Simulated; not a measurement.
# Offsets and T(E) for GeI2/MgI2, part 2 of 4

Wanted: offsets, T(E) and decay with thickness for GeI2/MgI2. The lead is GeI2 1T layers and the layer set into it MgI2 1T layers, on a common net of side 4.25 Å (+0.0 % and +2.2 % against typed lattice constants near PBE's). Layer spacings come from each crystal relaxed along the normal on that net, and the joins take the mean spacing. The first steps treat the bulk crystals alone.

PBE+D3(BJ) DFT, plane waves, PAW files (the session's first sound run).

So far. Step 3 (The bulk crystal and its band edges, strain 0.0216 …): The searched edges give 3.26 eV, under the 3.29 eV of the mesh, which misses an edge.

**4. Relaxing along the normal, strain 0, crystal GeI2 1T layers**

This step: PBE+D3(BJ) DFT, plane waves, PAW files.

System of this step: GeI2. The structure is trigonal, space group P-3m1 (No. 164). Conventional cell: a = 4.250 Å, b = 4.250 Å, c = 6.840 Å, α = 90.00°, β = 90.00°, γ = 120.00°. I has 3 Ge at 3.04 Å nearest. Ge has 6 I at 3.04 Å nearest. Farther neighbours and most contacts between anions are not listed.

The crystal is held to the common net and relaxed along the normal.

Input file input.yaml:

```yaml
crystal:
  lattice:
    - [4.25, 0.0, 0.0]
    - [-2.125, 3.6806079661, 0.0]
    - [0.0, 0.0, 6.84]
  atoms:
    - { symbol: I, position: [0.3333333333, 0.6666666667, 0.0] }
    - { symbol: Ge, position: [0.0, 0.0, 0.2631578947] }
    - { symbol: I, position: [0.6666666667, 0.3333333333, 0.5263157895] }
kpoints:
  mp_grid: { grid: [6, 6, 4] }
scf:
  occupations: { method: fixed }
  max_iter: 120
hamiltonian:
  xc: pbe
  dispersion: d3bj
output: {}
relax:
  f_tol: 0.01
  max_steps: 40
  cell: { fix: [a, b, angles] }
```

The run is started by

```
$ dft run input.yaml --threads 4 --pin off --max-ram 10240MiB --backend cpu --events-out ev --progress --plain --runs-dir out
```

Numbers of over 12 decimals in the logs are rounded to 6 here.

What it wrote:

```text
[...]
Crystal: 3 atoms, lattice volume = 106.995 Å³
Basis set: ecut = 420 eV, 2069 PW (Γ), exchange–correlation on 60×60×96 points (8 copies of the dense FFT grid, shifted against one another)
Bands: 29, of which v1, the nominal top of the filled ones, is band 24 counted from 1 (23 counted from 0)
Symmetry: 12 space group operations
[...]
k-points: 24 of 144
[...]
SCF iter   1: F=—  HF=-19322.685163 eV  |F-HF|=—  |Δ(HF+E_count)|=         —  Δρ=9.89e-4  dr2=1.30e-3  ethr=1.77e-3  ⟨swp⟩=5.2  Hψ=2577  notcnv=0  defer=63
[...]
SCF iter   6: F=-19322.684424 eV  HF=-19322.684424 eV  |F-HF|=1.73e-8  |Δ(HF+E_count)|=   2.12e-7  Δρ=5.50e-6  dr2=4.62e-8  ethr=2.08e-10  ⟨swp⟩=4.0  Hψ=3033  notcnv=0
SCF 1 converged in 6 iterations: F = -19322.684424 eV  dr2 = 4.62e-8
[...]
relax step   1: F+E_penalty+E_count = -19322.68442392 eV  Δ(F+E_penalty+E_count) = +0.000e0 eV  max|allowed force component| = 2.793e-1 eV/Å  Δτ_max = 0.0000 Å  P = -1.090 GPa  Ω = 106.995 Å³  fix = [a, b, alpha, beta, gamma]  reactions: a -1.029, b -1.029 GPa  (6 SCF iters, dr2 threshold 1.00e-7 eV, accepted)
Crystal: 3 atoms, lattice volume = 107.752 Å³
Basis set: ecut = 420 eV, 2093 PW (Γ), exchange–correlation on 60×60×96 points (8 copies of the dense FFT grid, shifted against one another)
[...]
SCF iter   6: F=-19322.694273 eV  HF=-19322.694273 eV  |F-HF|=2.70e-7  |Δ(HF+E_count)|=   2.44e-7  Δρ=1.43e-5  dr2=2.56e-7  ethr=6.25e-10  ⟨swp⟩=3.6  Hψ=2710  notcnv=0
SCF 2 converged in 6 iterations: F = -19322.694273 eV  dr2 = 2.56e-7
relax step   2: F+E_penalty+E_count = -19322.69427321 eV  Δ(F+E_penalty+E_count) = -9.849e-3 eV  max|allowed force component| = 1.661e-1 eV/Å  Δτ_max = 0.1023 Å  P = +0.107 GPa  Ω = 107.752 Å³  energy of the carried Pulay correction = -8.190e-5 eV  fix = [a, b, alpha, beta, gamma]  reactions: a -0.045, b -0.045 GPa  (6 SCF iters, dr2 threshold 3.00e-7 eV, accepted)
Crystal: 3 atoms, lattice volume = 106.924 Å³
[...]
SCF iter   6: F=-19322.701020 eV  HF=-19322.701020 eV  |F-HF|=4.39e-8  |Δ(HF+E_count)|=   9.26e-8  Δρ=6.69e-6  dr2=4.46e-8  ethr=6.25e-10  ⟨swp⟩=4.6  Hψ=2282  notcnv=0
SCF 3 converged in 6 iterations: F = -19322.701020 eV  dr2 = 4.46e-8
relax step   3: F+E_penalty+E_count = -19322.70101981 eV  Δ(F+E_penalty+E_count) = -6.747e-3 eV  max|allowed force component| = 5.742e-3 eV/Å  Δτ_max = 0.0455 Å  P = -0.329 GPa  Ω = 106.924 Å³  energy of the carried Pulay correction = +7.749e-6 eV  fix = [a, b, alpha, beta, gamma]  reactions: a -0.424, b -0.424 GPa  (6 SCF iters, dr2 threshold 3.00e-7 eV, accepted)
[...]
relax step   4: F+E_penalty+E_count = -19322.70123806 eV  Δ(F+E_penalty+E_count) = -2.183e-4 eV  max|allowed force component| = 4.896e-3 eV/Å  Δτ_max = 0.0039 Å  P = -0.291 GPa  Ω = 106.587 Å³  energy of the carried Pulay correction = +4.436e-5 eV  fix = [a, b, alpha, beta, gamma]  reactions: a -0.400, b -0.400 GPa  (5 SCF iters, dr2 threshold 4.83e-8 eV, accepted)
[...]
relax step   5: F+E_penalty+E_count = -19322.70130855 eV  Δ(F+E_penalty+E_count) = -7.048e-5 eV  max|allowed force component| = 5.233e-4 eV/Å  Δτ_max = 0.0013 Å  P = -0.253 GPa  Ω = 106.387 Å³  energy of the carried Pulay correction = +6.622e-5 eV  fix = [a, b, alpha, beta, gamma]  reactions: a -0.373, b -0.373 GPa  (5 SCF iters, dr2 threshold 1.33e-8 eV, accepted)
[...]
SCF iter   6: F=-19322.701241 eV  HF=-19322.701241 eV  |F-HF|=3.64e-12  |Δ(HF+E_count)|=  8.37e-11  Δρ=4.75e-8  dr2=4.53e-12  ethr=1.00e-12  ⟨swp⟩=6.5  Hψ=3030  notcnv=0
SCF 6 converged in 6 iterations: F = -19322.701241 eV  dr2 = 4.53e-12
relax step   6: F+E_penalty+E_count = -19322.70124063 eV  Δ(F+E_penalty+E_count) = +6.792e-5 eV  max|allowed force component| = 5.140e-4 eV/Å  Δτ_max = 0.0000 Å  P = -0.253 GPa  Ω = 106.387 Å³  fix = [a, b, alpha, beta, gamma]  reactions: a -0.373, b -0.373 GPa  stress off target by 1.33e-2 GPa on what of the cell is left free  SCF on the basis re-selected at this cell (its energy is not comparable with the rows above)  (6 SCF iters)
[...]
SCF converged after 6 iterations
Free energy (F): -19322.701241 eV
[...]
Internal energy: -19322.701241 eV  (E = F + TS)
E sigma→0 (E₀):  -19322.701241 eV
Fermi energy:    5.778888 eV
[...]
--- Forces (eV/Å), atoms counted from 1 ---
  atom   1  I     -0.00000000    -0.00000000    -0.00051400
  atom   2  Ge     0.00000000     0.00000000     0.00000000
  atom   3  I     -0.00000000     0.00000000     0.00051400
  max |Σ_I F_I| component: 4.63e-18 eV/Å
--- Stress (GPa, compression-positive) ---
       -0.372842       0.000000      -0.000000
        0.000000      -0.372842      -0.000000
       -0.000000      -0.000000      -0.013312
  P = ⅓ Tr σ = -0.2530 GPa (-2.530 kbar)
--- Relaxed structure (5 steps of the walk, 5 accepted, 1 SCFs on fresh bases) ---
[...]
cell:  # Å, volume = 106.3871 Å³
    - [4.250000, 0, 0]
    - [-2.125000, 3.680608, 0]
    - [0, 0, 6.801121]
  atoms:
    - { symbol: I, position: [0.333333, 0.666667, 0.00753598] }
    - { symbol: Ge, position: [0, 0, 0.263158] }
    - { symbol: I, position: [0.666667, 0.333333, 0.518780] }
```

The job ended after 5.9 s (4 threads of Arm Neoverse V1, shared host; peak memory 0.45 GiB).

Step by step:

```csv
step,energy less that of the first step (eV),largest force component (eV/Å),pressure (GPa),volume (Å³)
1,0.0000,0.2793,-1.09,107.00
2,-0.0098,0.1661,0.11,107.75
3,-0.0166,0.0057,-0.33,106.92
4,-0.0168,0.0049,-0.29,106.59
5,-0.0169,0.0005,-0.25,106.39
6*,-0.0168,0.0005,-0.25,106.39
```

Relaxation steps marked * repeat the geometry before them on a plane-wave basis chosen anew for their cell, so energy and pressure can jump there.

The run keeps the 12 symmetry operations that it works with, so distortions that break them were not tested.

```csv
"conventional cell, symmetrised",before,after,change
a (Å),4.250,4.250,+0.0 %
b (Å),4.250,4.250,+0.0 %
c (Å),6.840,6.801,-0.6 %
volume (Å³/atom),35.67,35.46,-0.6 %
```

The atoms that moved most (Å, as changes of fractional coordinates times the final cell):

```csv
atom,dx,dy,dz,length
I3,0.000,0.000,-0.051,0.051
I1,0.000,0.000,0.051,0.051
```

Final coordinates:

```xyz
3
Lattice="4.2500 0.0000 0.0000 -2.1250 3.6806 0.0000 0.0000 0.0000 6.8011" Properties=species:S:1:pos:R:3 pbc="T T T"
I     0.0000    2.4537    0.0513
Ge    0.0000    0.0000    1.7898
I     2.1250    1.2269    3.5283
```

Numbers from this step:

* free energy: -19322.7012 eV
* Fermi energy: 5.779 eV
* pressure: -0.2530 GPa

The relaxation ends with a largest force component of 5.1e-4 eV/Å.

**5. The bulk crystal and its band edges, strain 0, crystal GeI2 1T layers**

This step: PBE DFT, plane waves, PAW files.

The band edges of the next crystal.

Input file input.yaml:

```yaml
crystal:
  lattice:
    - [4.25, 0.0, 0.0]
    - [-2.125, 3.6806079661, 0.0]
    - [0.0, 0.0, 6.801120668]
  atoms:
    - { symbol: I, position: [0.3333333333, 0.6666666667, 0.0075359767] }
    - { symbol: Ge, position: [0.0, 0.0, 0.2631578947] }
    - { symbol: I, position: [0.6666666667, 0.3333333333, 0.5187798127] }
kpoints:
  mp_grid: { grid: [8, 8, 4] }
  band_path: { path: [VBM, CBM], npoints: 24 }
scf:
  occupations: { method: fixed }
  max_iter: 120
hamiltonian:
  xc: pbe
output:
  eigenvalues: true
checkpoint:
  write: GeI2.run
  compress: false
  write_wavefunctions: false
```

What it wrote:

```text
[...]
Crystal: 3 atoms, lattice volume = 106.387 Å³
Basis set: ecut = 420 eV, 2069 PW (Γ)
Bands: 29, of which v1, the nominal top of the filled ones, is band 24 counted from 1 (23 counted from 0)
Symmetry: 12 space group operations
[...]
k-points: 35 of 256
[...]
SCF iter   1: F=—  HF=-19321.798992 eV  |F-HF|=—  |Δ(HF+E_count)|=         —  Δρ=9.17e-4  dr2=8.86e-4  ethr=1.77e-3  ⟨swp⟩=5.1  Hψ=3772  notcnv=0  defer=94
[...]
SCF iter   6: F=-19321.798244 eV  HF=-19321.798244 eV  |F-HF|=1.53e-8  |Δ(HF+E_count)|=   6.48e-7  Δρ=5.06e-6  dr2=4.04e-8  ethr=2.08e-10  ⟨swp⟩=10.1  Hψ=5375  notcnv=0
SCF 1 converged in 6 iterations: F = -19321.798244 eV  dr2 = 4.04e-8
[...]
SCF converged after 6 iterations
Free energy (F): -19321.798244 eV
[...]
Internal energy: -19321.798244 eV  (E = F + TS)
E sigma→0 (E₀):  -19321.798244 eV
Fermi energy:    5.751562 eV
[...]
--- Band table (eV; the first three rows and the last of 35) ---
  k-point 0: bands = [... 20 lower, 4.5902, 4.6962, 4.6962, 4.8448, 7.9398, 8.4644, 8.4644, 12.3904, ... 1 higher]
  k-point 1: bands = [... 20 lower, 4.5208, 4.7899, 4.7899, 5.4482, 7.8051, 8.3696, 8.3696, 12.4107, ... 1 higher]
  k-point 2: bands = [... 20 lower, 4.4833, 4.8525, 4.8525, 5.7516, 7.6689, 8.2779, 8.2779, 12.1508, ... 1 higher]
  k-point 34: bands = [... 20 lower, 2.6497, 4.6220, 4.6846, 5.5816, 8.7644, 8.8922, 9.3903, 12.4997, ... 1 higher]
```

Wall time 6.8 s (4 threads); peak memory 0.42 GiB; 25 s of CPU time.

Numbers from this step:

* free energy: -19321.7982 eV
* Fermi energy: 5.752 eV
* gap on the k-mesh: 1.917 eV
* gap on path: 1.890 eV, by band count; negative where bands overlap
* edge places on path: 0, 0.3729 1/A along the path

Electronic bands along the path, in eV, zero at the Fermi level (highest filled level under fixed occupations); # counts the bands kept:

```csv
point,#4,#5,#6,#7,#8,#9,#10,#11
VBM,-1.75,-1.03,-0.82,0.03,2.31,2.83,3.16,5.94
halfway,-1.43,-1.19,-0.85,0.00,2.17,2.62,2.80,6.47
CBM,-1.27,-0.90,-0.90,0.00,1.92,2.53,2.53,6.40
```

The searched edges give 1.89 eV, under the 1.92 eV of the mesh, which misses an edge.

**6. T(E) of the stack, stack GeI2 12 / MgI2 3, barrier thickness 6.64 Å**

This step: PBE DFT, plane waves, PAW files; ballistic transmission by layer matching, the first crystal as both leads.

System of this step: GeI2 (12) / MgI2 (3). The cell holds 15 atoms: 10 I, 4 Ge and 1 Mg. Its edges and angles: a = 4.250 Å, b = 4.250 Å, c = 33.904 Å, α = 90.0°, β = 90.0°, γ = 120.0°. Regions: 0: GeI2, 12 atoms (8 I and 4 Ge); 1: MgI2, 3 atoms (2 I and 1 Mg). The structure's axis is c.

The layer is set into the first crystal, whose middle serves as both leads. T(E) is solved over a window about the lead's gap, at the wavevectors (0, 0) and (0, 0.1693).

Input file input.yaml:

```yaml
crystal:
  lattice:
    - [4.25, 0.0, 0.0]
    - [-2.125, 3.6806079661, 0.0]
    - [0.0, 0.0, 33.9042283477]
  atoms:
    - { symbol: I, position: [0.3333333333, 0.6666666667, 0.0] }
    - { symbol: Ge, position: [0.0, 0.0, 0.0512772475] }
    - { symbol: I, position: [0.6666666667, 0.3333333333, 0.1025544951] }
    - { symbol: I, position: [0.3333333333, 0.6666666667, 0.200598008] }
    - { symbol: Ge, position: [0.0, 0.0, 0.2518752555] }
    - { symbol: I, position: [0.6666666667, 0.3333333333, 0.303152503] }
    - { symbol: I, position: [0.3333333333, 0.6666666667, 0.4011960159] }
    - { symbol: Ge, position: [0.0, 0.0, 0.4524732635] }
    - { symbol: I, position: [0.6666666667, 0.3333333333, 0.503750511] }
    - { symbol: I, position: [0.3333333333, 0.6666666667, 0.6017940239] }
    - { symbol: Ge, position: [0.0, 0.0, 0.6530712714] }
    - { symbol: I, position: [0.6666666667, 0.3333333333, 0.704348519] }
    - { symbol: I, position: [0.3333333333, 0.6666666667, 0.8040245993] }
    - { symbol: Mg, position: [0.0, 0.0, 0.8521742595] }
    - { symbol: I, position: [0.6666666667, 0.3333333333, 0.9003239197] }
kpoints:
  mp_grid: { grid: [8, 8, 1] }
scf:
  occupations: { method: fixed }
  max_iter: 120
hamiltonian:
  xc: pbe
output:
  eigenvalues: true
  transmission:
    leads: [[4, 7]]
    kpoints: [[0.0, 0.0], [0.0, 0.1693]]
    e_range: [-1.5, 3.9]
    de: 0.07
  write_potential: true
  write_density: true
  volumetric_format: npy
```

What it wrote:

```text
[...]
Crystal: 15 atoms, lattice volume = 530.350 Å³
Basis set: ecut = 420 eV, 10307 PW (Γ)
Bands: 142, of which v1, the nominal top of the filled ones, is band 118 counted from 1 (117 counted from 0)
Symmetry: 12 space group operations
[...]
k-points: 10 of 64
[...]
SCF iter   1: F=—  HF=-94239.970386 eV  |F-HF|=—  |Δ(HF+E_count)|=         —  Δρ=8.92e-4  dr2=1.47e-2  ethr=1.77e-3  ⟨swp⟩=5.0  Hψ=4423  notcnv=0  defer=207
[...]
SCF iter   9: F=-94239.963195 eV  HF=-94239.963195 eV  |F-HF|=1.61e-8  |Δ(HF+E_count)|=   1.09e-7  Δρ=1.97e-6  dr2=2.95e-8  ethr=4.24e-11  ⟨swp⟩=15.6  Hψ=7730  notcnv=0
SCF 1 converged in 9 iterations: F = -94239.963195 eV  dr2 = 2.95e-8
[...]
transmission: 9 of 88 steps passed
transmission: 25 of 88 steps passed
[...]
transmission: 88 of 88 steps passed
SCF converged after 9 iterations
Free energy (F): -94239.963195 eV
[...]
Internal energy: -94239.963195 eV  (E = F + TS)
E sigma→0 (E₀):  -94239.963195 eV
Fermi energy:    5.649135 eV
[...]
--- Band table (eV; the first three rows and the last of 10) ---
  k-point 0: bands = [... 114 lower, 4.8530, 5.3274, 5.4086, 5.6232, 7.5936, 7.6734, 7.7328, 7.8233, ... 20 higher]
  k-point 1: bands = [... 114 lower, 5.4568, 5.5213, 5.5996, 5.6491, 7.9365, 8.0230, 8.1017, 8.2143, ... 20 higher]
  k-point 2: bands = [... 114 lower, 5.1026, 5.2291, 5.4154, 5.5204, 8.1068, 8.2655, 8.4663, 8.6153, ... 20 higher]
  k-point 9: bands = [... 114 lower, 5.0288, 5.1835, 5.3268, 5.4532, 8.7227, 8.7879, 8.9503, 9.0712, ... 20 higher]
--- Transmission ---
  basis      : 139 plane waves across, 44 finite elements along
  points     : 2, as listed
  energies   : 78 from -1.500000 to 3.890000 eV about the Fermi level, 0.070000 eV apart; the leads are filled to 0.972253 eV, and channels, transmission and decay are at 0.950000 eV
  crystal 0  : I2Ge1, at the sites [4, 7], period 6.8011 Å, over 27.20 Å; its Hamiltonian steps by up to 9.3 meV
    offset         : up to 0.0000 Å between an atom of the period and one for which it stands
    channels       : 0.000000e0 a spin
    conductance    : none, the energies end too early or step too widely for 300 K: set another output.transmission.e_range or a lower de, or, where they end at an eighth of basis.ecutwfc, a higher one
    slowest decay  : 0.3120 /Å at (0.0000, 0.0000)
  junction   : crystal 0 to crystal 0, 11.94 to 39.04 Å
    transmission   : 0.000000e0 a spin
[...]
```

Elapsed: 29 s, on 4 threads; peak memory 1.8 GiB; 1.9 min of CPU time.

Numbers from this step:

```yaml
free_energy: -94239.9632 eV
fermi_energy: 5.649 eV
gap_on_the_k_mesh: 1.945 eV
potential_step_in_the_lower_lead: 9.3 meV
slowest_decay_in_the_lead_at_its_filling_level: 0.312 Å⁻¹
```

One spin. The transmission, mean over the listed wavevectors by energy, zero at the highest filled level on the SCF mesh:

```csv
energy (eV),"transmission, mean over the listed wavevectors"
-1.50,0.855
-1.43,0.901
-1.29,0.777
-1.22,1.03
-1.15,0.467
-0.94,1.35
-0.73,0.489
-0.59,0.492
-0.38,0.415
-0.17,0.271
-0.03,0.0958
0.18,0
0.39,0
0.53,0
0.74,0
0.95,0
1.09,0
1.30,0
1.44,0
1.65,0
1.86,0
2.00,0.124
2.21,0
2.42,0.0437
2.56,0.0368
2.77,0
2.98,1.5e-4
3.12,0.0107
3.33,0.00959
3.54,0
3.68,0
3.89,0
```

Lower lead, k parallel (0, 0); values up to 1.5 1/Å, a degenerate pair printed once or twice; energies at which all values exceed this have no row. Im kz of the slowest decaying states against energy, zero at the highest filled level on the SCF mesh:

```csv
energy (eV),decay 1 (Å⁻¹),decay 2 (Å⁻¹),decay 3 (Å⁻¹),decay 4 (Å⁻¹)
-1.5000,0.560,0.989,1.17,-
-1.2200,1.03,1.13,-,-
-1.0100,0.0399,1.04,1.11,-
-0.7300,0.309,1.05,1.08,-
-0.5200,0.421,1.05,1.05,-
-0.2400,0.491,1.02,1.05,-
-0.0300,0.519,0.990,1.04,-
0.2500,0.189,0.538,0.956,1.04
0.5300,0.263,0.543,0.923,1.03
0.7400,0.295,0.540,0.899,1.02
1.0200,0.315,0.527,0.868,1.00
1.2300,0.313,0.511,0.847,0.994
1.5100,0.282,0.481,0.820,0.979
1.7200,0.223,0.451,0.802,0.966
2.0000,0.394,0.781,0.948,-
2.2800,0.152,0.302,0.763,0.929
2.4900,0.146,0.259,0.750,0.914
2.7700,0.138,0.321,0.734,0.892
2.9800,0.283,0.346,0.722,0.875
3.2600,0.361,0.365,0.706,0.852
3.4700,0.371,0.395,0.693,0.833
3.7500,0.373,0.425,0.674,0.806
```

Lower lead, k parallel (0, 0.1693); values up to 1.5 1/Å, a degenerate pair printed once or twice; energies at which all values exceed this have no row. Im kz of the slowest decaying states against energy, zero at the highest filled level on the SCF mesh:

```csv
energy (eV),decay 1 (Å⁻¹),decay 2 (Å⁻¹),decay 3 (Å⁻¹),decay 4 (Å⁻¹)
-1.50,0.176,0.230,1.03,1.36
-1.29,0.211,0.274,1.01,1.34
-1.08,0.131,0.290,0.996,1.32
-0.87,0.285,0.979,1.29,1.32
-0.66,0.0993,0.217,0.262,0.963
-0.45,0.153,0.207,0.326,0.946
-0.24,0.180,0.387,0.930,1.23
-0.03,0.221,0.427,0.913,1.20
0.04,0.0194,0.238,0.437,0.907
0.25,0.197,0.275,0.461,0.890
0.46,0.255,0.297,0.477,0.873
0.67,0.289,0.312,0.486,0.855
0.88,0.312,0.320,0.490,0.837
1.09,0.322,0.327,0.488,0.818
1.30,0.318,0.335,0.482,0.799
1.51,0.304,0.341,0.470,0.780
1.72,0.269,0.353,0.453,0.760
1.93,0.224,0.355,0.430,0.740
2.14,0.152,0.348,0.398,0.720
2.35,0.331,0.355,0.700,0.910
2.63,0.258,0.289,0.673,0.873
2.84,0.0167,0.114,0.223,0.653
3.05,0.234,0.633,0.818,0.966
3.26,0.241,0.315,0.612,0.791
3.47,0.126,0.315,0.358,0.590
3.68,0.220,0.358,0.384,0.568
3.89,0.273,0.388,0.399,0.544
```

At the listed wavevectors the lead's channels close after -0.03 eV and open again at +1.93 eV (grid energies). At +2.13 eV, 0.2 eV over the upper of these grid energies, the mean transmission is 0.062, and at -0.23 eV it is 0.32. In the worse lead the potential repeats within 9.3 meV, which the program lets pass.

(Part 2 of 4 ends here.)

[Logs are printed without paths, hosts, clocks, repeated set-up lines and the standing remarks that a program may print on its own settings, such as how far it seeks lower states.]

[Hosts, paths, dates, database ids (printed as entryN), source tags and the programs' standing remarks are cut or masked in the printed files.]
